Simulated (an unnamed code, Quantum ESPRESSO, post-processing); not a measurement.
# honeycomb SbBi, 1 layer: response to a perpendicular field, part 2 of 2

Aim: how honeycomb SbBi, 1 layer screens a field along its normal, and what the field does to its bands.

Quantum ESPRESSO 7.5; plane-wave DFT, PBE, GBRV ultrasoft pseudopotentials; geometry and cross-check by the unnamed code with PAW datasets.

So far. Step 13 (Band structure: field -0.2 V/Å): Along this path the valence top lies at Γ and the conduction bottom at Γ. Step 14 (Valence density): The density integrates to 30.000 electrons, as the 30 of the input ask.

## (17) Polarisability from the dipole between 0 and 0.1 V/A

Read from the output:

```
change of slope in the vacuum : 0.09997 eV/Å
polarisability a cell         : 5.775 Å³
sheet polarisability 4πα/A    : 4.649 Å
```

Change of the potential energy, second field less first against z:

| z (Å) | change of the potential energy, second field less first (eV) |
| --- | --- |
| 0.0 | -0.343 |
| 0.5 | -0.644 |
| 1.0 | -0.594 |
| 1.5 | -0.544 |
| 2.0 | -0.494 |
| 2.5 | -0.444 |
| 3.0 | -0.394 |
| 3.5 | -0.344 |
| 4.0 | -0.295 |
| 4.5 | -0.245 |
| 5.0 | -0.196 |
| 5.5 | -0.147 |
| 6.0 | -0.101 |
| 6.5 | -0.0598 |
| 7.0 | -0.0271 |
| 7.5 | -0.00745 |
| 8.0 | 4.9e-4 |
| 8.5 | 0.00272 |
| 9.0 | 0.00165 |
| 9.5 | -7.2e-4 |
| 10.0 | -0.00195 |
| 10.5 | 1.4e-5 |
| 11.0 | 0.00722 |
| 11.5 | 0.0249 |
| 12.0 | 0.0562 |
| 12.5 | 0.0972 |
| 13.0 | 0.143 |
| 13.5 | 0.192 |
| 14.0 | 0.241 |
| 14.5 | 0.291 |
| 15.0 | 0.341 |
| 15.5 | 0.391 |
| 16.0 | 0.441 |
| 16.5 | 0.491 |
| 17.0 | 0.541 |
| 17.5 | 0.591 |
| 18.0 | 0.641 |
| 18.5 | -0.00533 |

## (18) Dipole against field

Dipole along the normal, dipole moment against applied field:

| applied field (V/Å) | dipole along the normal, dipole moment (e·Å) |
| --- | --- |
| -0.200 | -0.130 |
| 0.000 | -0.0499 |
| 0.100 | -0.00985 |
| 0.200 | 0.0304 |

## (19) The same in the unnamed code: field 0.1 V/Å

As a check, the same structure is run in the unnamed code.

Level of this step: plane-wave DFT, PBE, unnamed-code PAW (unnamed code).

input.yaml

```yaml
crystal:
  lattice:
    - [4.2458461021, 0.0, 0.0]
    - [-2.1229230511, 3.677010585, 0.0]
    - [0.0, 0.0, 18.69]
  atoms:
    - { symbol: Bi, position: [0.6666666667, 0.3333333333, 0.4552088351] }
    - { symbol: Sb, position: [0.3333333333, 0.6666666667, 0.5447911649] }
kpoints:
  mp_grid: { grid: [6, 6, 1] }
hamiltonian:
  xc: pbe
scf:
  occupations: { method: fermi_dirac, width: 0.054 }
  convergence: { dr2_threshold: 1.0e-09 }
efield:
  axis: 3
  dipole_correction: true
  ramp_position: 0.97
  ramp_width: 0.04
  amplitude: 0.1
output:
  write_potential: true
  write_density: true
  volumetric_format: npy
```

Command:

```sh
dft run input.yaml --threads 2 --pin off --max-ram 4096MiB --backend cpu --events-out ev --progress --plain --runs-dir out
```

Wall time 2.1 s (2 threads of Intel Xeon 6975P-C (Granite Rapids), shared host); peak memory 0.44 GiB; 3.7 s of CPU time.

Read from the output:

- free energy: -18880.8116 eV
- Fermi energy: -0.8713 eV
- gap by band count: 0.9683 eV
- dipole along the normal: -0.009661 e·Å

At 0.1 V/Å the unnamed code's dipole is -0.0097 e Å against -0.0098 from pw.x.

## (20) The same in the unnamed code: field -0.1 V/Å

input.yaml, as its differences from the input of step 19:

```diff
@@ -20,3 +20,3 @@
   ramp_width: 0.04
-  amplitude: 0.1
+  amplitude: -0.1
 output:
```

The job ended after 2.3 s (2 threads; peak memory 0.43 GiB; 4 s of CPU time).

This step gave:

- free energy: -18880.8216 eV
- Fermi energy: -0.8840 eV
- gap by band count: 0.9823 eV
- dipole along the normal: -0.08984 e·Å

## (21) Dipole against field, the unnamed code

Dipole along the normal, dipole moment against applied field:

| applied field (V/Å) | dipole along the normal, dipole moment (e·Å) |
| --- | --- |
| -0.1000 | -0.0898 |
| 0.0000 | -0.0499 |
| 0.1000 | -0.00966 |

## (22) Ground state, with eopreg = 0.01

A sensitivity test on the input.

Level of this step: plane-wave DFT, PBE, GBRV ultrasoft pseudopotentials (Quantum ESPRESSO 7.5).

f1.w0.in

```
&control
  prefix = 'f1.w0'
  outdir = './out'
  pseudo_dir = './pseudo'
  calculation = 'scf'
  tprnfor = .true.
  tefield = .true.
  dipfield = .true.
/
&system
  ibrav = 0
  nat = 2
  ntyp = 2
  ecutwfc = 40
  ecutrho = 200
  occupations = 'smearing'
  smearing = 'fd'
  degauss = 0.004
  edir = 3
  emaxpos = 0.97
  eopreg = 0.01
  eamp = 0.00194469
/
&electrons
  conv_thr = 1e-09
  mixing_beta = 0.4
  electron_maxstep = 120
  mixing_mode = 'plain'
/
ATOMIC_SPECIES
  Bi  208.9804  bi_pbe_v1.uspp.F.UPF
  Sb  121.7600  sb_pbe_v1.4.uspp.F.UPF
CELL_PARAMETERS angstrom
  4.24584610211086 0.00000000000000 0.00000000000000
  -2.12292305105543 3.67701058498714 -0.00000000000000
  0.00000000000000 -0.00000000000000 18.69000000000000
ATOMIC_POSITIONS crystal
  Bi  0.666666666667 0.333333333333 0.455208835137
  Sb  0.333333333333 0.666666666667 0.544791164863
K_POINTS automatic
  6 6 1 0 0 0
```

Command:

```sh
OMP_NUM_THREADS=1 mpirun -n 2 pw.x -nk 2 -in f1.w0.in > f1.w0.out
```

Hardware: 2 MPI ranks.

Beside the run it was changed from:

| quantity | this run | unchanged run | difference |
| --- | --- | --- | --- |
| dipole along the normal (e·Å) | -0.009848 | -0.009848 | 0 |
| free energy (eV) | -5036.922 | -5036.922 | 0 |
| SCF iterations | 13 | 9 |  |

The free energy moves by +0 meV an atom.

This run starts from superposed atoms, the unchanged one from a saved density, so their iteration counts don't compare.

The physical values in this table stay within 0.05 %.

## (23) The arithmetic

α = Δp/E = (-0.00985 − (-0.04995)) e Å / 0.1 V/Å = 0.4010 e Å²/V; times e/(4πε₀) = 14.40 V Å this is 5.774 Å³. With A = 15.612 Å², 4πα/A = 4.648 Å.

## (24) Results

| Property | Result |
| --- | --- |
| polarisability along the normal, a cell | 5.78 Å³ |
| sheet polarisability 4πα/A | 4.65 Å |
| dipole without a field | -0.0499 e·Å |
| Kohn-Sham ionisation potential, upper face | 4.81 eV |
| gap along the path at 0 V/Å | 0.96 eV |
| gap along the path at 0.2 V/Å | 0.95 eV |
| gap along the path at -0.2 V/Å | 0.97 eV |

The sheet answers a field with a polarisability of 5.78 Å³ a cell, or 4πα/A = 4.65 Å (PBE, GBRV ultrasoft). In pw.x the dipole follows the field linearly over the range tried. A perfect conductor 4.65 Å thick would screen alike; the outer atoms lie 1.67 Å apart. At 0.1 V/Å the sheet takes 0.465 eV off the potential drop. At 0.2 V/Å the gap along the path goes from 0.96 to 0.95 eV. Quantum ESPRESSO and the unnamed code give 5.775 and 5.773 Å³ for the polarisability (pw.x from 0 and 0.1 V/Å, the unnamed code from ±0.1 V/Å), which agree. The ions stay at their zero-field places, so this is the electrons' response alone. Semilocal gaps are too small, and in strong fields empty levels can belong to the vacuum. Spin-orbit coupling is left out; depending on the atoms that carry the levels of interest, it can split and shift them by tenths of an eV to an eV or more.

[Logs are printed without paths, hosts, clocks, repeated set-up lines and the standing remarks that a program may print on its own settings, such as how far it seeks lower states.]

[Hosts, paths, dates, database ids (printed as entryN), source tags and the programs' standing remarks are cut or masked in the printed files.]

[Maps of the electrostatic potential energy from the unnamed code leave out the sawtooth potential of an applied field or a dipole correction, so their vacuum need not be flat; planar profiles and work functions include it.]
